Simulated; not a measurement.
**In2S2 bilayer (AB) in a perpendicular field**

Aim: how the In2S2 bilayer (AB) screens a field along its normal, and what the field does to its bands. A positive field points along +c.

Method: plane-wave DFT, PBE-D3(BJ), built-in PAW.

**1. The structure**

The cell holds 8 atoms: 4 S and 4 In. Its edges and angles: a = 3.900 Å, b = 3.900 Å, c = 57.025 Å, α = 90.0°, β = 90.0°, γ = 120.0°. Regions: layer 1: In2S2, 4 atoms (2 S and 2 In); layer 2: In2S2, 4 atoms (2 S and 2 In). Vacuum lies along c.

**2. Relaxation**

The starting cell is a guess, so the in-plane lattice and the atoms are relaxed first, with the slab cut off from its images along the normal.

The input, input.yaml:

```yaml
crystal:
  lattice:
    - [3.9, 0.0, 0.0]
    - [-1.95, 3.3774990748, 0.0]
    - [0.0, 0.0, 57.0251121992]
  atoms:
    - { symbol: S, position: [0.3333333333, 0.6666666667, 0.3857949446] }
    - { symbol: In, position: [0.0, 0.0, 0.4048440618] }
    - { symbol: In, position: [0.0, 0.0, 0.454646682] }
    - { symbol: S, position: [0.3333333333, 0.6666666667, 0.4736957992] }
    - { symbol: S, position: [0.6666666667, 0.3333333333, 0.5263042008] }
    - { symbol: In, position: [0.3333333333, 0.6666666667, 0.545353318] }
    - { symbol: In, position: [0.3333333333, 0.6666666667, 0.5951559382] }
    - { symbol: S, position: [0.6666666667, 0.3333333333, 0.6142050554] }
  periodic: [true, true, false]
kpoints:
  mp_grid: { grid: [12, 12, 1] }
hamiltonian:
  xc: pbe
  dispersion: d3bj
scf:
  occupations: { method: fermi_dirac, width: 0.05 }
  convergence: { dr2_threshold: 1.0e-09 }
relax:
  f_tol: 0.004
  max_steps: 90
  cell: {}
output:
  write_potential: true
  write_density: true
  volumetric_format: npy
```

The run is started by

```bash
$ dft run input.yaml --threads 4 --pin off --max-ram 8192MiB --backend cpu --events-out ev --progress --plain --runs-dir out
```

Numbers of over 12 decimals in the logs are rounded to 6 here.

Output:

```text
Warning: relax.cell: scf.convergence.dr2_threshold = 1e-9 eV is looser than the 1.50899039986e-10 eV advised for a relaxation that steers and ends on the stress (1e-10 eV for each atom of the cell: 8, times the square of relax.cell.stress_2d_tol = 0.05 N/m over 23.0 Å (the atoms' height at the walk's start and 5 Å past either face), 2.172e-2 GPa, over a crystal's default 0.05). What an SCF threshold leaves in a stress goes as its square root, and in the free energy as the threshold itself, and one threshold admits the most on a small cell: [figures from the program's tests cut] Set scf.convergence.dr2_threshold to 1.50899039986e-10 eV or tighter. [rest of the remark cut]
Engine: dft, x86_64-unknown-linux-gnu
Pseudopotentials: kind: paw
Pseudopotential: S, paw, valence charge 6, recommended cutoff 420 eV (normal), S.paw
Pseudopotential: In, paw, valence charge 13, recommended cutoff 420 eV (normal), In.paw
Functional definition: PBE
  parameter kappa = 0.804
  parameter beta = 0.066725
  exchange = pbe_x(kappa = kappa, mu = beta*pi^2/3)
  correlation = pbe_c(beta = beta)
Crystal: 8 atoms, lattice volume = 751.149 Å³
Basis set: ecut = 420 eV, 14891 PW (Γ), exchange–correlation on 54×54×768 points (8 copies of the dense FFT grid, shifted against one another)
Bands: 46, of which v1, the nominal top of the filled ones, is band 38 counted from 1 (37 counted from 0)
Symmetry: 6 space group operations
Space group: P3m1 (ITA 156), of the structure as read, at distance tolerance 9.1e-5 Å
k-points: 19 of 144 (time reversal used)
Non-local potential: S, projectors of the file, l = 0: 2, l = 1: 2, l = 2: 2
Non-local potential: In, projectors of the file, l = 0: 2, l = 1: 2, l = 2: 2, l = 3: 2
PAW form: soft (Blöchl's): semilocal exchange-correlation on the pseudo side does not see the compensation charge
PAW one-centre angular grid: S, 110 points (default); XC on 64 Gauss nodes
PAW one-centre angular grid: In, 590 points (default); XC on 64 Gauss nodes
Initial density: superposition of atomic densities (neutral atoms: chi_scale 0, normalization atom), corrected by the library's trained network
Initial wavefunctions: pseudopotential atomic-orbital guess
Functional: x = pbe(κ = 0.804, μ = 0.219515), c = pbe(β = 0.066725)
SCF iter   1: F=—  HF=-26005.664090 eV  |F-HF|=—  |Δ(HF+E_count)|=         —  Δρ=1.06e-3  dr2=2.73e-2  ethr=1.77e-3  ⟨swp⟩=14.2  Hψ=5737  notcnv=0
preconditioner: auto → Resta (q_TF=auto, 1.862 Å⁻¹)  ε∞=1.8  [insulator: Δε(μ)=1.104 eV  Ē_g=13.493 eV  σ=0.050 eV  W_gap=1.00  n_scr=38 (ndim 8)  ℏωp=11.8 eV  f_vac=0.708  D(μ)=0.00/eV (n_scr^D=0)  ε∞_Penn≈1.8  vacuum switching on, ρ_ref=1.3e-2 e/Å³]
SCF iter   2: F=—  HF=-26005.663841 eV  |F-HF|=—  |Δ(HF+E_count)|=   2.49e-4  Δρ=6.37e-4  dr2=3.37e-2  ethr=3.60e-5  ⟨swp⟩=3.5  Hψ=2016  notcnv=0  defer=64
SCF iter   3: F=—  HF=-26005.660744 eV  |F-HF|=—  |Δ(HF+E_count)|=   3.10e-3  Δρ=3.24e-4  dr2=5.72e-3  ethr=3.60e-5  ⟨swp⟩=2.5  Hψ=1117  notcnv=0  defer=64
SCF iter   4: F=—  HF=-26005.660519 eV  |F-HF|=—  |Δ(HF+E_count)|=   2.26e-4  Δρ=1.52e-4  dr2=1.85e-4  ethr=7.53e-6  ⟨swp⟩=2.4  Hψ=1051  notcnv=0  defer=64
SCF iter   5: F=—  HF=-26005.660959 eV  |F-HF|=—  |Δ(HF+E_count)|=   4.41e-4  Δρ=5.83e-5  dr2=3.19e-5  ethr=2.44e-7  ⟨swp⟩=3.3  Hψ=1973  notcnv=0  defer=64
SCF iter   6: F=—  HF=-26005.661030 eV  |F-HF|=—  |Δ(HF+E_count)|=   7.03e-5  Δρ=2.29e-5  dr2=2.86e-5  ethr=4.20e-8  ⟨swp⟩=2.9  Hψ=1788  notcnv=0  defer=64
SCF iter   7: F=—  HF=-26005.661029 eV  |F-HF|=—  |Δ(HF+E_count)|=   5.57e-7  Δρ=1.54e-5  dr2=1.81e-5  ethr=3.77e-8  ⟨swp⟩=2.8  Hψ=1243  notcnv=0  defer=64
SCF iter   8: F=—  HF=-26005.661033 eV  |F-HF|=—  |Δ(HF+E_count)|=   4.18e-6  Δρ=7.73e-6  dr2=3.00e-6  ethr=2.38e-8  ⟨swp⟩=1.5  Hψ=968  notcnv=0  defer=64
SCF iter   9: F=—  HF=-26005.661193 eV  |F-HF|=—  |Δ(HF+E_count)|=   1.60e-4  Δρ=3.15e-6  dr2=1.74e-7  ethr=3.95e-9  ⟨swp⟩=2.9  Hψ=1709  notcnv=0  defer=64
SCF iter  10: F=—  HF=-26005.661193 eV  |F-HF|=—  |Δ(HF+E_count)|=   3.31e-9  Δρ=2.00e-6  dr2=9.41e-8  ethr=2.28e-10  ⟨swp⟩=2.6  Hψ=1491  notcnv=0  defer=64
SCF iter  11: F=—  HF=-26005.661193 eV  |F-HF|=—  |Δ(HF+E_count)|=   6.96e-9  Δρ=5.30e-7  dr2=8.06e-9  ethr=1.24e-10  ⟨swp⟩=2.6  Hψ=1608  notcnv=0  defer=64
SCF iter  12: F=—  HF=-26005.661193 eV  |F-HF|=—  |Δ(HF+E_count)|=  3.75e-10  Δρ=1.92e-7  dr2=1.76e-9  ethr=1.06e-11  ⟨swp⟩=3.1  Hψ=1719  notcnv=0  defer=64
SCF iter  13: F=-26005.661193 eV  HF=-26005.661193 eV  |F-HF|=6.11e-10  |Δ(HF+E_count)|=  5.82e-11  Δρ=1.31e-7  dr2=7.16e-10  ethr=1.32e-12  ⟨swp⟩=9.8  Hψ=6387  notcnv=0
SCF 1 converged in 13 iterations: F = -26005.661193 eV  dr2 = 7.16e-10
  greatest PAW one-centre occupation: 0.982 electrons in one spin orbital (limit 2), on the In atom at site 6 (counted from 0), in its partial waves of l = 2
relax step   1: F+E_penalty+E_count = -26005.66119308 eV  Δ(F+E_penalty+E_count) = +0.000e0 eV  max|allowed force component| = 7.881e-1 eV/Å  Δτ_max = 0.0000 Å  P = +2.820 N/m  Ω = 751.149 Å³  fix = [c, alpha, beta]  reactions: c +0.000 N/m  (13 SCF iters, accepted)
Crystal: 8 atoms, lattice volume = 738.188 Å³
Basis set: ecut = 420 eV, 14495 PW (Γ), exchange–correlation on 54×54×768 points (8 copies of the dense FFT grid, shifted against one another)
Initial density: handed on by an earlier stage of this run
Initial wavefunctions: those handed on with the density
iter 1 solved again at ethr=2.24e-4 eV; its pass at ethr=3.10e-3 eV (dr2=1.71e-1 eV) is discarded
SCF iter   1: F=—  HF=-26005.717860 eV  |F-HF|=—  |Δ(HF+E_count)|=         —  Δρ=4.63e-3  dr2=1.71e-1  ethr=2.24e-4  ⟨swp⟩=2.2  Hψ=6319  notcnv=0
preconditioner: auto → Resta (q_TF=auto, 1.868 Å⁻¹)  ε∞=1.8  [insulator: Δε(μ)=1.443 eV  Ē_g=13.356 eV  σ=0.050 eV  W_gap=1.00  n_scr=32 (ndim 8)  ℏωp=11.9 eV  f_vac=0.711  D(μ)=0.00/eV (n_scr^D=0)  ε∞_Penn≈1.8  vacuum switching on, ρ_ref=1.3e-2 e/Å³]
SCF iter   2: F=—  HF=-26005.685951 eV  |F-HF|=—  |Δ(HF+E_count)|=   3.19e-2  Δρ=2.52e-3  dr2=4.64e-2  ethr=2.24e-4  ⟨swp⟩=4.5  Hψ=1911  notcnv=0  defer=2
SCF iter   3: F=—  HF=-26005.680656 eV  |F-HF|=—  |Δ(HF+E_count)|=   5.30e-3  Δρ=1.31e-3  dr2=2.61e-2  ethr=6.11e-5  ⟨swp⟩=4.0  Hψ=2102  notcnv=0  defer=22
SCF iter   4: F=—  HF=-26005.679250 eV  |F-HF|=—  |Δ(HF+E_count)|=   1.41e-3  Δρ=4.54e-4  dr2=1.91e-2  ethr=3.44e-5  ⟨swp⟩=3.4  Hψ=1418  notcnv=0  defer=34
SCF iter   5: F=—  HF=-26005.677265 eV  |F-HF|=—  |Δ(HF+E_count)|=   1.99e-3  Δρ=1.85e-4  dr2=2.04e-4  ethr=2.51e-5  ⟨swp⟩=2.1  Hψ=1105  notcnv=0  defer=35
[...]
SCF iter   7: F=—  HF=-26005.779417 eV  |F-HF|=—  |Δ(HF+E_count)|=   9.43e-5  Δρ=1.49e-5  dr2=4.57e-6  ethr=1.82e-8  ⟨swp⟩=3.3  Hψ=1872  notcnv=0  defer=36
SCF iter   8: F=—  HF=-26005.779575 eV  |F-HF|=—  |Δ(HF+E_count)|=   1.58e-4  Δρ=8.37e-6  dr2=4.86e-6  ethr=6.02e-9  ⟨swp⟩=2.8  Hψ=1467  notcnv=0  defer=36
SCF iter   9: F=—  HF=-26005.779574 eV  |F-HF|=—  |Δ(HF+E_count)|=   4.08e-7  Δρ=4.30e-6  dr2=1.98e-7  ethr=6.02e-9  ⟨swp⟩=1.9  Hψ=930  notcnv=0  defer=36
SCF iter  10: F=—  HF=-26005.779574 eV  |F-HF|=—  |Δ(HF+E_count)|=   1.06e-7  Δρ=1.35e-6  dr2=2.50e-8  ethr=2.61e-10  ⟨swp⟩=2.9  Hψ=1931  notcnv=0  defer=36
SCF iter  11: F=—  HF=-26005.779574 eV  |F-HF|=—  |Δ(HF+E_count)|=   7.35e-9  Δρ=4.63e-7  dr2=7.72e-9  ethr=3.30e-11  ⟨swp⟩=2.8  Hψ=1880  notcnv=0  defer=36
SCF iter  12: F=—  HF=-26005.779574 eV  |F-HF|=—  |Δ(HF+E_count)|=   1.37e-9  Δρ=2.03e-7  dr2=1.43e-9  ethr=1.02e-11  ⟨swp⟩=2.7  Hψ=1280  notcnv=0  defer=36
SCF iter  13: F=-26005.779574 eV  HF=-26005.779574 eV  |F-HF|=2.40e-10  |Δ(HF+E_count)|=  3.64e-12  Δρ=8.41e-8  dr2=7.58e-11  ethr=1.32e-12  ⟨swp⟩=10.1  Hψ=6204  notcnv=0
SCF 3 converged in 13 iterations: F = -26005.779574 eV  dr2 = 7.58e-11
relax step   3: F+E_penalty+E_count = -26005.77957441 eV  Δ(F+E_penalty+E_count) = -1.021e-1 eV  max|allowed force component| = 4.481e-2 eV/Å  Δτ_max = 0.1942 Å  P = -0.104 N/m  Ω = 744.583 Å³  energy of the carried Pulay correction = +3.871e-4 eV  fix = [c, alpha, beta]  reactions: c -0.000 N/m  (13 SCF iters, accepted)
[...]
relax step   4: F+E_penalty+E_count = -26005.78034204 eV  Δ(F+E_penalty+E_count) = -7.676e-4 eV  max|allowed force component| = 2.116e-2 eV/Å  Δτ_max = 0.0339 Å  P = -0.020 N/m  Ω = 743.228 Å³  energy of the carried Pulay correction = +4.674e-4 eV  fix = [c, alpha, beta]  reactions: c -0.000 N/m  (10 SCF iters, accepted)
[...]
relax step   5: F+E_penalty+E_count = -26005.78052761 eV  Δ(F+E_penalty+E_count) = -1.856e-4 eV  max|allowed force component| = 1.509e-3 eV/Å  Δτ_max = 0.0085 Å  P = +0.020 N/m  Ω = 742.525 Å³  energy of the carried Pulay correction = +5.091e-4 eV  fix = [c, alpha, beta]  reactions: c +0.000 N/m  (10 SCF iters, accepted)
Initial wavefunctions: pseudopotential atomic-orbital guess (no wavefunctions were taken with the density)
iter 1 solved again at ethr=1.95e-7 eV; its pass at ethr=3.10e-3 eV (dr2=1.48e-4 eV) is discarded
SCF iter   1: F=—  HF=-26005.780047 eV  |F-HF|=—  |Δ(HF+E_count)|=         —  Δρ=9.38e-6  dr2=1.15e-7  ethr=1.95e-7  ⟨swp⟩=5.6  Hψ=9223  notcnv=0
SCF iter   2: F=—  HF=-26005.780035 eV  |F-HF|=—  |Δ(HF+E_count)|=   1.23e-5  Δρ=4.43e-6  dr2=2.36e-8  ethr=1.51e-10  ⟨swp⟩=4.2  Hψ=2904  notcnv=0
SCF iter   3: F=—  HF=-26005.780035 eV  |F-HF|=—  |Δ(HF+E_count)|=   3.13e-8  Δρ=7.48e-7  dr2=3.26e-9  ethr=3.11e-11  ⟨swp⟩=2.2  Hψ=1673  notcnv=0
SCF iter   4: F=—  HF=-26005.780035 eV  |F-HF|=—  |Δ(HF+E_count)|=   1.23e-9  Δρ=2.87e-7  dr2=3.10e-9  ethr=1.32e-12  ⟨swp⟩=17.9  Hψ=8269  notcnv=0
SCF iter   5: F=—  HF=-26005.780035 eV  |F-HF|=—  |Δ(HF+E_count)|=  1.16e-10  Δρ=1.47e-7  dr2=1.04e-9  ethr=4.08e-12  ⟨swp⟩=2.0  Hψ=1028  notcnv=0
SCF iter   6: F=-26005.780035 eV  HF=-26005.780035 eV  |F-HF|=1.71e-10  |Δ(HF+E_count)|=  2.69e-10  Δρ=6.10e-8  dr2=4.53e-11  ethr=1.32e-12  ⟨swp⟩=8.7  Hψ=5190  notcnv=0
SCF 6 converged in 6 iterations: F = -26005.780035 eV  dr2 = 4.53e-11
relax step   6: F+E_penalty+E_count = -26005.78003497 eV  Δ(F+E_penalty+E_count) = +4.926e-4 eV  max|allowed force component| = 1.567e-3 eV/Å  Δτ_max = 0.0000 Å  P = +0.018 N/m  Ω = 742.525 Å³  fix = [c, alpha, beta]  reactions: c +0.000 N/m  stress off target by 1.80e-2 N/m on what of the cell is left free  SCF on the basis re-selected at this cell (its energy is not comparable with the rows above)  (6 SCF iters)
basis re-selected at this cell: Δ(F+E_penalty+E_count) = +4.926e-4 eV, ΔP = -0.002 N/m vs the last step (what re-selecting the basis moved, of the pressure what is left beyond the Pulay correction that the steps carried, after the strain that the cell walked since its last selection, with what the two solves' SCF thresholds leave and, on support functions, any second-order correction that the steps lacked; it is no m [...]
WARN: The output density's exchange-correlation potential varies sharply where the density is thin. Do not read a vacuum level from v_tot or v_xc, or from such a field of the output density. On a cell that repeats whose density bears no net charge and no dipole along the vacuum's axis use v_es (v_loc + v_h of the components); under efield.dipole_correction with no amplitude use v_es + v_field, which holds any externa [...]
SCF converged after 6 iterations
Free energy (F): -26005.780035 eV
Harris-Foulkes:  -26005.780035 eV  (|F-HF|=1.71e-10)
Internal energy: -26005.780035 eV  (E = F + TS)
E sigma→0 (E₀):  -26005.780035 eV
Entropy (-TS):   -0.000000 eV (-0.000 meV/atom)
Fermi energy:    -5.350582 eV
--- Per-component energies (eV) ---
  E_band       = -1194.555088
  E_kinetic    = 1396.571931
  E_local      = -371755.368094  (includes V_loc(G=0)·N_el)
  E_nonlocal   = 1584.750287
  E_hartree    = 184780.407071
  E_xc         = -1247.277954
  E_vxc        = -743.824526  (∫ρ·V_xc dr)
  E_paw        = -19023.692502  (= ΣΔE_a)
  E_vpaw       = -1237.499009  (= ΣTr[D̂ρ^β])
  E_aug_tail   = 0.000111  (compensation charges beyond the density's cutoff)
  E_ewald      = 178260.789920
  E_disp       = -1.960804  (pairwise vdW)
  E_smearing   = -0.000000  (= −TS)
  E_closure    = 0.000000  (closes the sum)
  Σ components = -26005.780035   (vs F -26005.780035, Δ=0.00e0)
--- Forces (eV/Å), atoms counted from 1 ---
  atom   1  S      0.00000000     0.00000000    -0.00155008
  atom   2  In    -0.00000000    -0.00000000    -0.00094549
  atom   3  In    -0.00000000    -0.00000000    -0.00059851
  atom   4  S      0.00000000     0.00000000     0.00053641
  atom   5  S      0.00000000     0.00000000    -0.00063641
  atom   6  In    -0.00000000    -0.00000000     0.00066747
  atom   7  In    -0.00000000    -0.00000000     0.00095998
  atom   8  S      0.00000000     0.00000000     0.00156664
  max |Σ_I F_I| component: 1.16e-8 eV/Å
--- 2D stress c σ (N/m, compression-positive) ---
        0.018046      -0.000000       0.000000
       -0.000000       0.018046      -0.000000
        0.000000      -0.000000       0.000000
  P = ½ c Tr σ = 0.0180 N/m
--- Band table (eV; the first three rows and the last of 19) ---
  k-point 0: bands = [... 34 lower, -7.0570, -7.0570, -6.8230, -6.1347, -4.7371, -4.1729, -3.1497, -3.1070, ... 4 higher]
  k-point 1: bands = [... 34 lower, -7.1673, -7.1214, -6.6709, -6.1002, -4.3836, -3.9545, -2.8259, -2.7729, ... 4 higher]
  k-point 2: bands = [... 34 lower, -7.3589, -7.2929, -6.5651, -6.1363, -3.7959, -3.5804, -2.4909, -2.4438, ... 4 higher]
  k-point 18: bands = [... 34 lower, -7.8755, -7.7906, -7.3192, -7.2068, -3.7079, -3.6766, -2.8788, -2.8720, ... 4 higher]
  the weakly bound empty levels are not read free of the cell's end (no_gap_told)
--- Relaxed structure (5 steps of the walk, 5 accepted, 1 SCFs on fresh bases) ---
  F+E_penalty+E_count = -26005.78003497 eV   max|allowed force component| = 1.567e-3 eV/Å   (the final SCF, on the basis selected at the relaxed cell)
  cell:  # Å, volume = 742.5251 Å³
    - [3.877548, 0.0, 0]
    - [-1.938774, 3.358055, 0]
    - [0, 0, 57.0251121992]
  atoms:
    - { symbol: S, position: [0.333333, 0.666667, 0.384027] }
    - { symbol: In, position: [-1.850371707600888e-17, -3.238150488543893e-17, 0.404926] }
    - { symbol: In, position: [-1.850371707600888e-17, -3.238150488543893e-17, 0.453980] }
    - { symbol: S, position: [0.333333, 0.666667, 0.474747] }
    - { symbol: S, position: [0.666667, 0.333333, 0.525244] }
    - { symbol: In, position: [0.333333, 0.666667, 0.546022] }
    - { symbol: In, position: [0.333333, 0.666667, 0.595078] }
    - { symbol: S, position: [0.666667, 0.333333, 0.615976] }
```

Elapsed: 4 min, on 4 threads of Intel Xeon at 2.50GHz (Skylake/Cascade Lake), shared host; peak memory 1.5 GiB.

Relaxation path:

| step | energy less that of the first step (eV) | largest force component (eV/Å) | volume (Å³) |
| --- | --- | --- | --- |
| 1 | 0.0000 | 0.7881 | 751.15 |
| 2 | -0.0163 | 0.9282 | 738.19 |
| 3 | -0.1184 | 0.0448 | 744.58 |
| 4 | -0.1191 | 0.0212 | 743.23 |
| 5 | -0.1193 | 0.0015 | 742.53 |
| 6* | -0.1188 | 0.0016 | 742.53 |

Relaxation steps marked * repeat the geometry before them on a plane-wave basis chosen anew for their cell, so energy and pressure can jump there.

The run keeps the 6 symmetry operations that it works with, so distortions that break them were not tested.

| cell as run | before | after | change |
| --- | --- | --- | --- |
| a (Å) | 3.900 | 3.878 | -0.6 % |
| b (Å) | 3.900 | 3.878 | -0.6 % |

The atoms that moved most (Å, along periodic axes as changes of fractional coordinates times the final cell, across vacuum about the mean position):

| atom | dx | dy | dz | length |
| --- | --- | --- | --- | --- |
| S8 | 0.000 | 0.000 | 0.101 | 0.101 |
| S1 | 0.000 | 0.000 | -0.101 | 0.101 |
| S5 | 0.000 | 0.000 | -0.060 | 0.060 |
| S4 | 0.000 | 0.000 | 0.060 | 0.060 |
| In6 | 0.000 | 0.000 | 0.038 | 0.038 |
| In3 | 0.000 | 0.000 | -0.038 | 0.038 |

The lattice constant a goes from 3.900 to 3.878 Å.

(Continued in part 2 of 2.)

[Logs are printed without paths, hosts, clocks, repeated set-up lines and the standing remarks that a program may print on its own settings, such as how far it seeks lower states.]

[Hosts, paths, dates, database ids (printed as entryN), source tags and the programs' standing remarks are cut or masked in the printed files.]

[Maps of the electrostatic potential energy from the program leave out the sawtooth potential of an applied field or a dipole correction, so their vacuum need not be flat; planar profiles and work functions include it.]
